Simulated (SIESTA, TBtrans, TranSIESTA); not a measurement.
# Transport through 3 layers of NaF(001) between Nb(100) leads, part 2 of 2

How does 3 layers of NaF(001) between Nb(100) leads carry current as the voltage rises? The current runs along the third cell vector; the first and last atoms are layers of the leads.

SIESTA 5.4.2, TranSIESTA 5.4.2 and TBtrans 5.4.2; PBEsol, numerical atomic orbitals (DZP), PseudoDojo norm-conserving files converted to PSML; Green functions with half-infinite leads (the session's first sound run).

So far. Step 2 (One principal layer of the lead): SIESTA lists orbital radii in bohr. The longest on the lead's atoms, 7.91 bohr, is 4.18 Å, so two such orbitals overlap up to 8.37 Å; the nearest atoms of layers two apart are 8.63 Å apart. The projectors of the pseudopotentials let the Hamiltonian reach a little farther than the overlap. Step 3 (Self-consistent junction, 0 V): The open region is not held to a fixed charge; it ends 0.0100 electron under neutrality, which is small.

## (4) T(E) at 0 V

This step: PBEsol, numerical atomic orbitals (DZP), PseudoDojo norm-conserving files converted to PSML; open system by non-equilibrium Green functions (TBtrans 5.4.2).

With the Hamiltonian fixed, the transmission follows on an energy grid along the real axis; no further self-consistency is needed.

TBT.fdf reads:

```
TS.Voltage 0 eV
%block TBT.k
  16 0 0 0.0
  0 16 0 0.0
  0 0 1 0.0
%endblock TBT.k
%block TBT.Contour.line
  from -1.02 eV to 1.02 eV
  delta 0.04 eV
  method mid-rule
%endblock TBT.Contour.line
TBT.T.Bulk true
TBT.DOS.Gf true
TBT.T.Eig 0
TBT.Elecs.Eta 0.0001 eV
%include DEV.fdf
```

On the command line:

```bash
OMP_NUM_THREADS=1 mpirun -n 4 tbtrans TBT.fdf > main.tbt0.out
```

Output:

```text
[set-up: chosen lines alone; mixer, timer, moment and ruler lines and repeats of a warning are left out throughout]
                           *  WELCOME TO TBtrans  *
reinit: Reading from file TBT.fdf
reinit: System Label: DEV
tbt: Number of transport k-points = 130
tbt: Electronic temperature (reference)             =  300.0000 K
tbt: No applied bias
tbt:           >> Electrodes <<
tbt: >> Left
tbt:   Chemical shift                               =    0.000000 eV
tbt:   Electronic temperature                       =  300.000000 K
tbt:   Electrode self-energy imaginary Eta          =  0.1000E-03 eV
tbt: >> Right
tbt:   Chemical shift                               =    0.000000 eV
tbt:   Electronic temperature                       =  300.000000 K
tbt:   Electrode self-energy imaginary Eta          =  0.1000E-03 eV
ts:              >> TBtrans contour <<
 Left principal cell is perfect!
 Right principal cell is perfect!
Region (11): [A]-device
  [ 5 -- 15 ]
  [ 1 -- 4 ]
  [ 16 -- 19 ]
  [ 12 -- 15 ]
Region (3): [TRI] device region
tbt: [memory] sum of electrode and sparse: 8.695 MB
tbt: Estimated file size of DEV.TBT.nc: 8.001 MB
[...]
Currents (ensure entire Fermi function window):
Left -> Right, V [V] / I [A]:  0.00000     V /  0.00000     A
Left -> Right, V [V] / P [W]:  0.00000     V /  0.00000     W
```

It took 49 s on 4 MPI ranks of AMD EPYC 9R14 (Zen 4), shared host; peak memory 0.22 GiB.

Numbers from this step:

| Item | Value |
| --- | --- |
| transmission at the Fermi level | 0.007953 |
| open channels of the lead | 2.712 |
| conductance | 0.009111 G₀ |
| conductance per area | 6.40e12 S/m² |
| thermopower | -51.49 μV/K |

One spin. The transmission by energy, zero at the Fermi level:

energy (eV), transmission and a bar:
```
   -1.000     0.0001 
   -0.920     0.0001 
   -0.880     0.0001 
   -0.800     0.0001 
   -0.720     0.0002 
   -0.640     0.0012 
   -0.600     0.0013 
   -0.520     0.0003 
   -0.440     0.0004 
   -0.360     0.0110 ####
   -0.320     0.0010 
   -0.240     0.0012 
   -0.160     0.0113 ####
   -0.120     0.0055 ##
   -0.040     0.0067 ##
    0.000     0.0080 ###
    0.040     0.0110 ####
    0.120     0.0276 #########
    0.160     0.0255 ########
    0.240     0.0144 #####
    0.320     0.0158 #####
    0.360     0.0156 #####
    0.440     0.0132 ####
    0.520     0.0525 #################
    0.600     0.0414 #############
    0.640     0.0469 ###############
    0.720     0.0512 #################
    0.800     0.0522 #################
    0.880     0.0601 ###################
    0.920     0.0662 #####################
    1.000     0.0926 ##############################
```

At the mean Fermi level; k in fractions of b1, b2. Transmission by k, the first 40 of 130 rows:

| k1 | k2 | weight | t |
| --- | --- | --- | --- |
| -0.4375 | 0 | 0.007812 | 7.28e-5 |
| -0.375 | 0 | 0.007812 | 7.81e-5 |
| -0.3125 | 0 | 0.007812 | 2.82e-4 |
| -0.25 | 0 | 0.007812 | 0.001649 |
| -0.1875 | 0 | 0.007812 | 0.1448 |
| -0.125 | 0 | 0.007812 | 0.02282 |
| -0.0625 | 0 | 0.007812 | 1.72e-4 |
| 0 | 0 | 0.003906 | 2.47e-11 |
| 0.5 | 0 | 0.003906 | 8.89e-5 |
| -0.4375 | 0.0625 | 0.007812 | 2.39e-4 |
| -0.375 | 0.0625 | 0.007812 | 1.11e-4 |
| -0.3125 | 0.0625 | 0.007812 | 4.13e-4 |
| -0.25 | 0.0625 | 0.007812 | 6.36e-4 |
| -0.1875 | 0.0625 | 0.007812 | 0.007427 |
| -0.125 | 0.0625 | 0.007812 | 0.1497 |
| -0.0625 | 0.0625 | 0.007812 | 0.001486 |
| 0 | 0.0625 | 0.007812 | 1.72e-4 |
| 0.0625 | 0.0625 | 0.007812 | 0.001486 |
| 0.125 | 0.0625 | 0.007812 | 0.1497 |
| 0.1875 | 0.0625 | 0.007812 | 0.007427 |
| 0.25 | 0.0625 | 0.007812 | 6.36e-4 |
| 0.3125 | 0.0625 | 0.007812 | 4.13e-4 |
| 0.375 | 0.0625 | 0.007812 | 1.11e-4 |
| 0.4375 | 0.0625 | 0.007812 | 2.39e-4 |
| 0.5 | 0.0625 | 0.007812 | 4.15e-4 |
| -0.4375 | 0.125 | 0.007812 | 4.78e-5 |
| -0.375 | 0.125 | 0.007812 | 8.51e-5 |
| -0.3125 | 0.125 | 0.007812 | 1.83e-4 |
| -0.25 | 0.125 | 0.007812 | 1.43e-4 |
| -0.1875 | 0.125 | 0.007812 | 1.05e-4 |
| -0.125 | 0.125 | 0.007812 | 0.01814 |
| -0.0625 | 0.125 | 0.007812 | 0.1497 |
| 0 | 0.125 | 0.007812 | 0.02282 |
| 0.0625 | 0.125 | 0.007812 | 0.1497 |
| 0.125 | 0.125 | 0.007812 | 0.01814 |
| 0.1875 | 0.125 | 0.007812 | 1.05e-4 |
| 0.25 | 0.125 | 0.007812 | 1.43e-4 |
| 0.3125 | 0.125 | 0.007812 | 1.83e-4 |
| 0.375 | 0.125 | 0.007812 | 8.51e-5 |
| 0.4375 | 0.125 | 0.007812 | 4.78e-5 |

Mulliken DOS an atom, one spin over height of the atomic layer and energy from the Fermi level.

Values in states/eV, 22 rows by 8 columns, each cell a mean:
```
0.15 0.40 0.02 0.02 0.02 0.38 0.15 0.25
0.21 0.75 0.02 0.01 0.02 0.41 0.15 0.26
0.19 0.65 0.02 0.01 0.02 0.45 0.16 0.26
0.17 0.52 0.02 0.01 0.02 0.50 0.17 0.25
0.28 0.89 0.04 0.01 0.14 2.62 0.78 0.34
0.30 1.09 0.03 0.01 0.10 2.31 0.65 0.38
0.39 0.96 0.02 0.01 0.03 1.06 0.39 0.31
0.42 1.02 0.02 0.01 0.02 0.99 0.40 0.32
0.53 1.41 0.03 0.01 0.03 1.31 0.49 0.40
0.58 1.80 0.04 0.01 0.04 1.94 0.60 0.48
0.48 1.12 0.03 0.01 0.03 1.19 0.49 0.47
0.48 0.80 0.02 0.00 0.02 0.79 0.49 0.53
0.56 0.77 0.02 0.00 0.02 0.75 0.57 0.64
0.59 0.76 0.02 0.00 0.02 0.74 0.62 0.68
0.55 0.71 0.02 0.00 0.02 0.72 0.60 0.66
0.60 0.80 0.02 0.00 0.02 0.71 0.57 0.65
0.53 0.71 0.02 0.00 0.01 0.66 0.57 0.67
0.51 0.71 0.02 0.00 0.02 0.70 0.58 0.67
0.43 0.60 0.02 0.00 0.02 0.60 0.49 0.57
0.46 0.60 0.02 0.00 0.02 0.59 0.50 0.56
0.51 0.64 0.02 0.00 0.02 0.63 0.56 0.60
0.47 0.59 0.02 0.00 0.02 0.59 0.52 0.57
```
Columns: height of the atomic layer (Å) from 7.47 to 22.1 (not evenly spaced); rows upwards: energy from the Fermi level (eV) from -1 to 1.

One spin. The open channels of the lead by energy, zero at the Fermi level:

| energy (eV) | open channels of the lead |
| --- | --- |
| -1.000 | 1.93 |
| -0.920 | 1.89 |
| -0.800 | 1.89 |
| -0.720 | 1.89 |
| -0.600 | 1.95 |
| -0.520 | 2.11 |
| -0.440 | 2.35 |
| -0.320 | 2.82 |
| -0.240 | 3.32 |
| -0.160 | 3.31 |
| -0.040 | 2.98 |
| 0.000 | 2.71 |
| 0.040 | 2.61 |
| 0.160 | 2.29 |
| 0.240 | 2.09 |
| 0.320 | 1.82 |
| 0.440 | 1.69 |
| 0.520 | 1.60 |
| 0.600 | 1.44 |
| 0.720 | 1.37 |
| 0.800 | 1.37 |
| 0.920 | 1.41 |
| 1.000 | 1.34 |

One spin; device region. Density of states, device against energy, zero at the Fermi level; read off at these points:

energy (eV), density of states, device (states/eV) and a bar:
```
   -1.000        2.9 ###
   -0.920        3.0 ####
   -0.880        3.0 ####
   -0.800        2.8 ###
   -0.720        2.7 ###
   -0.640        3.2 ####
   -0.600        3.3 ####
   -0.520        3.3 ####
   -0.440        3.5 #####
   -0.360        3.5 #####
   -0.320        3.1 ####
   -0.240        3.5 #####
   -0.160        3.5 #####
   -0.120        3.3 ####
   -0.040        3.2 ####
    0.000        3.2 ####
    0.040        4.1 ######
    0.120        5.6 ##########
    0.160        5.9 ##########
    0.240        3.8 ######
    0.320        3.1 ####
    0.360        3.4 #####
    0.440        3.1 ####
    0.520        3.0 ####
    0.560       14.7 ##############################
    0.600        1.9 #
    0.640        2.4 ##
    0.720        1.6 #
    0.800        1.6 #
    0.840        3.0 ####
    0.880        1.5 
    0.920        1.4 
    1.000        1.3
```

The conductance is 0.00911 G0. That is a thermal mean; T at the Fermi level itself gives 0.00795 G0. The thermopower is negative, since T(E) rises through the Fermi level. By hand: With G0 = 2e²/h = 77.48 µS, G = 0.00911 × 77.48 µS = 0.706 µS, a resistance of 1.42 MΩ a cell. Mott's formula S = −(π²k²T/3e) d ln T/dE has the factor 7.33 µV/K × eV at 300 K; T(−0.05 eV) = 0.006450 and T(+0.05 eV) = 0.01231 give a slope of 6.46 per eV and S ≈ -47.4 µV/K, against -51.5 from the full integral. Per area that is a resistance of 0.156 Ω µm². The largest transmission lies at k = (-0.12, 0.06), 0.15.

## (5) Self-consistent junction under bias

This step: PBEsol, numerical atomic orbitals (DZP), PseudoDojo norm-conserving files converted to PSML; open system by non-equilibrium Green functions (TranSIESTA 5.4.2).

The lower lead's level is set to +0.15 eV and the upper one's to -0.15 eV. The run starts from the density of the voltage before, since a large jump in bias often fails to converge.

DEV.fdf reads:

```
SystemLabel DEV
NumberOfAtoms 19
NumberOfSpecies 3
%block ChemicalSpeciesLabel
  1 41 Nb
  2 9 F
  3 11 Na
%endblock ChemicalSpeciesLabel
LatticeConstant 1.0 Ang
%block LatticeVectors
  3.320000 0.000000 0.000000
  0.000000 3.320000 0.000000
  0.000000 0.000000 29.520000
%endblock LatticeVectors
AtomicCoordinatesFormat Ang
%block AtomicCoordinatesAndAtomicSpecies
  0.000000 0.000000 0.830000 1
  1.660000 1.660000 2.490000 1
  0.000000 0.000000 4.150000 1
  1.660000 1.660000 5.810000 1
  0.000000 0.000000 7.470000 1
  1.660000 1.660000 9.130000 1
  1.660000 1.660000 11.630000 2
  0.000000 0.000000 11.630000 3
  0.000000 0.000000 13.930000 2
  1.660000 1.660000 13.930000 3
  1.660000 1.660000 16.230000 2
  0.000000 0.000000 16.230000 3
  1.660000 1.660000 18.730000 1
  0.000000 0.000000 20.390000 1
  1.660000 1.660000 22.050000 1
  0.000000 0.000000 23.710000 1
  1.660000 1.660000 25.370000 1
  0.000000 0.000000 27.030000 1
  1.660000 1.660000 28.690000 1
%endblock AtomicCoordinatesAndAtomicSpecies
XC.Functional GGA
XC.Authors PBEsol
PAO.BasisSize DZP
PAO.EnergyShift 0.01 Ry
PAO.SplitNorm 0.15
Mesh.Cutoff 300 Ry
ElectronicTemperature 300 K
Spin non-polarized
MaxSCFIterations 120
SCF.MustConverge true
SCF.DM.Tolerance 0.002
SCF.H.Tolerance 0.03 eV
TS.SCF.DM.Tolerance 0.0001
TS.SCF.H.Tolerance 3.675e-04 Ry
SCF.Mixer.Method Pulay
SCF.Mixer.Weight 0.05
SCF.Mixer.History 4
WriteMullikenPop 1
%block kgrid.MonkhorstPack
  8 0 0 0.0
  0 8 0 0.0
  0 0 2 0.0
%endblock kgrid.MonkhorstPack
%block TS.Elecs
  Left
  Right
%endblock TS.Elecs
%block TS.Elec.Left
  HS ELEC.TSHS
  DM-init bulk
  chemical-potential Left
  semi-inf-direction -A3
  electrode-position 1
  bulk true
  Eta 0.0001 eV
  Out-of-core true
  tbt.Out-of-core false
%endblock TS.Elec.Left
%block TS.Elec.Right
  HS ELEC.TSHS
  DM-init bulk
  chemical-potential Right
  semi-inf-direction +A3
  electrode-position end -1
  bulk true
  Eta 0.0001 eV
  Out-of-core true
  tbt.Out-of-core false
%endblock TS.Elec.Right
%block TS.ChemPots
  Left
  Right
%endblock TS.ChemPots
%block TS.ChemPot.Left
  mu V/2
  contour.eq
    begin
      C-Left
      T-Left
    end
%endblock TS.ChemPot.Left
%block TS.Contour.C-Left
  part circle
  from -80.0 eV + V/2 to -10 kT + V/2
  points 40
  method g-legendre
%endblock TS.Contour.C-Left
%block TS.Contour.T-Left
  part tail
  from prev to inf
  points 10
  method g-fermi
%endblock TS.Contour.T-Left
%block TS.ChemPot.Right
  mu -V/2
  contour.eq
    begin
      C-Right
      T-Right
    end
%endblock TS.ChemPot.Right
%block TS.Contour.C-Right
  part circle
  from -80.0 eV - V/2 to -10 kT - V/2
  points 40
  method g-legendre
%endblock TS.Contour.C-Right
%block TS.Contour.T-Right
  part tail
  from prev to inf
  points 10
  method g-fermi
%endblock TS.Contour.T-Right
TS.Elecs.Neglect.Principal true
TS.Contours.Eq.Pole 2.5 eV
%block TS.Contours.nEq
  neq
%endblock TS.Contours.nEq
%block TS.Contour.nEq.neq
  part line
  from -|V|/2 - 5 kT to |V|/2 + 5 kT
  delta 0.02 eV
  method mid-rule
%endblock TS.Contour.nEq.neq
Diag.ParallelOverK true
SaveElectrostaticPotential true
DM.UseSaveDM true
SolutionMethod transiesta
TS.Voltage 0.3 eV
TS.SCF.dQ.Converge false
TS.Contours.nEq.Eta 0.005 eV
```

On the command line:

```bash
OMP_NUM_THREADS=1 mpirun -n 4 siesta DEV.fdf > main.scf0.3.out
```

Output:

```text
[set-up: chosen lines alone; mixer, timer, moment and ruler lines and repeats of a warning are left out throughout]
                           *  WELCOME TO SIESTA  *
reinit: Reading from file DEV.fdf
reinit: System Label: DEV
Semicore shell(s) with  8 electrons included in the valence for Nb
Semicore shell(s) with  8 electrons included in the valence for Na
# WARNING: This information might be incomplete!
siesta: System type = bulk
initatomlists: Number of atoms, orbitals, and projectors:     19   313   297
redata: Spin configuration                          = none
redata: Mesh Cutoff                                 =   300.0000 Ry
redata: Max. number of SCF Iter                     =      120
Total number of electrons:   217.000000
siesta: k-grid: Number of k-points = 77
Electrode: Left has very few k-points in the semi-infinite direction, at least 20 is recommended.
ts: Voltage                                         =    0.3000 Volts
ts: Electronic temperature                          =  300.000000 K
ts: Solution method                                 =    BTD
ts:           >> Electrodes <<
ts: >> Left
ts:   Semi-infinite direction for electrode         = negative wrt. E3
ts:   Chemical shift                                =    0.150000 eV
ts:   Electronic temperature                        =  300.000000 K
ts:   Bulk H, S in electrode region                 =    T
ts: >> Right
ts:   Semi-infinite direction for electrode         = positive wrt. E3
ts:   Chemical shift                                =   -0.150000 eV
ts:   Electronic temperature                        =  300.000000 K
ts:   Bulk H, S in electrode region                 =    T
ts:            >> Residual contour <<
ts:    Number of poles                              =   16
ts:    Number of poles                              =   16
ts:          >> Equilibrium contour <<
ts:         >> non-Equilibrium contour <<
 Left principal cell is perfect!
 Right principal cell is perfect!
Attempting to read DM, EDM from TSDE file... Succeeded...
                     *  WELCOME TO TRANSIESTA  *
InitMesh: MESH = 36 x 36 x 320 = 414720
InitMesh: Mesh cutoff (required, used) =   300.000   324.765 Ry
[...]
transiesta: Charge distribution, target =    217.00000
Total charge                  [Q]  :    216.99015
Device                        [D]  :    111.21634
Left                          [E1] :    50.20641
Left                 / device [C1] :     1.80436
Right                         [E2] :    50.20641
Right                / device [C2] :     1.76304
Other                         [O]  :      1.79359
Excess charge                [dQ]  : -9.84590E-03
ts-q:         D        E1        C1        E2        C2         dQ
ts-q:   112.480    50.206     1.993    50.206    -2.167 -0.249E+01
[...]
iscf     Eharris(eV)        E_KS(eV)     FreeEng(eV)     dDmax    Ef(eV) dHmax(eV)
ts-scf:    1   -32549.776911   -33053.273908   -33053.273908  0.693605 -4.471878120.537851
ts-q:   153.151    50.206   -66.360    50.206     2.069 -0.259E+02
ts-scf:    2   117885.600761    15464.017746    15464.017746116.811279 -4.471878**********
[... further lines left out ...]
ts-scf:  118   -16606.541405   -33318.251460   -33318.251460139.663941 -4.471878 60.782366
ts-q:   113.730    50.206     1.746    50.206     1.370  0.205E+01
ts-scf:  119   -33298.185264   -33322.524671   -33322.524671  0.263895 -4.471878 37.780685
ts-q:   114.257    50.206     1.341    50.206     1.796  0.260E+01
ts-scf:  120   -33300.856541   -33320.727613   -33320.727613  0.216469 -4.471878 29.876147
SCF_NOT_CONV: SCF did not converge in maximum number of steps (required).
[...]
Stopping Program from Node:    0
```

Wall time 18 min (4 MPI ranks); peak memory 1.1 GiB.

The run stopped without converging, so none of its numbers is a property of the system.

Under bias the cycle did not settle; smaller steps in voltage or gentler mixing are the usual cure. The sweep ends here.

## (6) Outcome

```
conductance, first run : 0.00911 G₀
```

In words: The zero-bias conductance is 0.00911 G0; for this first case no current-voltage curve was obtained, because fewer than two biased runs ended. The junction passes 0.33 % of what the lead's channels allow, which is tunnelling. The geometry stands as built, unrelaxed; at zero bias the first case bears forces up to 1.4 eV/Å on atoms away from the electrode layers. The transverse mesh and the energy step were not refined, so the conductance is not shown to be converged. TranSIESTA warns that the electrodes have fewer than the 20 k-points along the current that it recommends. The barrier is strained to the lead's lattice, with one termination and registry; semilocal functionals give it too small a gap.

[Logs are printed without paths, hosts, clocks, repeated set-up lines and the standing remarks that a program may print on its own settings, such as how far it seeks lower states.]

[Hosts, paths, dates, database ids (printed as entryN), source tags and the programs' standing remarks are cut or masked in the printed files.]

[The hand estimate by Mott's formula is printed only where it lies within 25 % of the full integral.]
